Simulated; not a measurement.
Records of electronic-structure calculations.

```json
{"subject": "The puckered PAs monolayer under a gate", "lattice_ang": [[4.387, 0.0, 0.0], [0.0, 3.5206, 0.0], [0.0, 0.0, 34.8686]], "atoms": [["P", 0.0692, 1.0, 0.47], ["As", 0.4308, 0.5, 0.4646], ["As", 0.9308, 0.0, 0.5354], ["P", 0.5692, 0.5, 0.53]], "method": "plane-wave DFT, PBE-D3(BJ), built-in PAW (and 1 further level or step)", "program": "unnamed code", "settings_of_one_run": "cutoff 420 eV, 30×40×1 k-mesh, Fermi-Dirac occupations, smearing width 0.02585 eV, 1 layers, stack puckered PAs monolayer, gates one, above, added electrons 0, PAW set soft 2, distance from the layer to a gate 5 Å", "cost": "12 runs, 68 min in all on 4 threads of Arm Neoverse V1, shared host (the runs of this entry)", "notes": "Spin-orbit coupling is left out.", "results": {"gap_with_uncharged_gates": "0.579 eV", "gate_voltage_at_10x1e13_holes_per_cm2": "-7.68 V", "fermi_level_shift_at_10x1e13_holes_per_cm2": "-0.72 eV", "gate_voltage_at_10x1e13_electrons_per_cm2": "+6.86 V", "fermi_level_shift_at_10x1e13_electrons_per_cm2": "+0.50 eV", "total_capacitance_near_8x1e13_holes_per_cm2": "2.20 µF/cm²", "mean_quantum_capacitance_near_8x1e13_holes_per_cm2": "61 µF/cm²"}}
```

[Logs are printed without paths, hosts, clocks, repeated set-up lines and the standing remarks that a program may print on its own settings, such as how far it seeks lower states.]

[Hosts, paths, dates, database ids (printed as entryN), source tags and the programs' standing remarks are cut or masked in the printed files.]

[Maps of the electrostatic potential energy from the program leave out the sawtooth potential of an applied field or a dipole correction, so their vacuum need not be flat; planar profiles and work functions include it.]
